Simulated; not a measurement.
Pt wire along [110], 23 atoms a period: electronic bands.

Method: DFT PBE, plane waves, PAW; bands of a perfect wire; PAW set soft_1. Run with cutoff 420 eV, 1×1×30 k-mesh, Fermi-Dirac occupations, smearing width 0.05 eV, PAW set soft 1. The program's warnings: xc potential rough in thin density. Spin-orbit coupling is left out.

Electronic bands along the path, in eV, zero at the Fermi level; # counts the bands kept:

```csv
point,#57,#58,#59,#60,#61,#62,#63,#64
Γ,-0.20,-0.18,-0.14,-0.11,0.06,0.18,0.19,0.21
halfway,-0.24,-0.19,-0.12,-0.04,0.01,0.04,0.13,0.14
Z,0.76,1.49,1.60,2.31,2.48,2.53,2.53,2.55
```

Question: What does this show?

An even count of 414 valence electrons could fill 207 bands, but bands overlap in energy here, so the system is a metal. Of the bands kept, 20 cross the Fermi level on this path.

Cost of the run (SCF, bands and DOS, PBE, Pt, 23 atoms, k-mesh 1×1×30, cutoff 420 eV): 8 s of wall time on 1 × NVIDIA GB200 (shared by up to 2 runs) with 16 threads of Arm Neoverse V2, shared host.

[Logs are printed without paths, hosts, clocks, repeated set-up lines and the standing remarks that a program may print on its own settings, such as how far it seeks lower states.]

[Hosts, paths, dates, database ids (printed as entryN), source tags and the programs' standing remarks are cut or masked in the printed files.]
